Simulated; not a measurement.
Records of electronic-structure calculations.

Lattice dynamics of SiGe (model cell, started as layered BN type). Symmetry: P6_3/mmc, No. 194, hexagonal system. Conventional cell: a = 4.217 Å, b = 4.217 Å, c = 5.416 Å, α = 90.00°, β = 90.00°, γ = 120.00°. Nearest to Ge lie 5 Si at 2.43 to 2.71 Å. Nearest to Si lie 5 Ge at 2.43 to 2.71 Å. Farther neighbours are not listed. The calculation used DFT r2SCAN, scalar-relativistic, plane waves, PAW, with cutoff 500 eV, 12×12×8 k-mesh, 2×2×1 q-mesh, Methfessel-Paxton occupations, smearing width 0.2 eV in one of its runs. The space group (within 0.01 Å) is P6_3/mmc, the volume per atom is 20.9 Å³ and the electronic character is no gap on this mesh. The highest optical mode at the zone centre (no LO-TO term) is 383 cm⁻¹, the lowest optical zone-centre mode is -110 cm⁻¹ and the lowest mode on the q mesh (acoustic modes at Γ apart) is -110 cm⁻¹. For “imaginary modes on the 2×2×1 q mesh” the answer is yes. It took 2 runs, 14 min in all on 4 threads of Arm Neoverse V2, shared host (the runs of this entry). Modes are clearly imaginary (beyond 10i cm⁻¹) at 2 of the 2 irreducible wavevectors, most at Γ (109.7i cm⁻¹), so this structure is not a minimum of the energy. The optical modes at Γ span -110 to 383 cm⁻¹ (negative means imaginary). The structure was built from a prototype and need not be the compound's stable phase. The program's warnings: eigensolver not converged and vibrations at or below zero. The q mesh is too sparse to interpolate, so only the solved wavevectors are given. With no gap, or one that is small against the smearing, the frequencies hang on the k mesh and the smearing, most of all near Kohn anomalies. A phonon run warned that its eigensolver left some bands unconverged in a pass. The starting cell was built on a prototype and not taken from a measurement, so the phase need not exist. These are harmonic frequencies at zero temperature: anharmonic shifts, linewidths and thermal expansion are left out.

```xyz
4
Lattice="4.2174 0.0000 0.0000 -2.1087 3.6524 0.0000 0.0000 0.0000 5.4161" Properties=species:S:1:pos:R:3 pbc="T T T"
Ge    0.0000    2.4349    1.3540
Ge    2.1087    1.2175    4.0621
Si    2.1087    1.2175    1.3540
Si    0.0000    2.4349    4.0621
```

[Logs are printed without paths, hosts, clocks, repeated set-up lines and the standing remarks that a program may print on its own settings, such as how far it seeks lower states.]

[Hosts, paths, dates, database ids (printed as entryN), source tags and the programs' standing remarks are cut or masked in the printed files.]
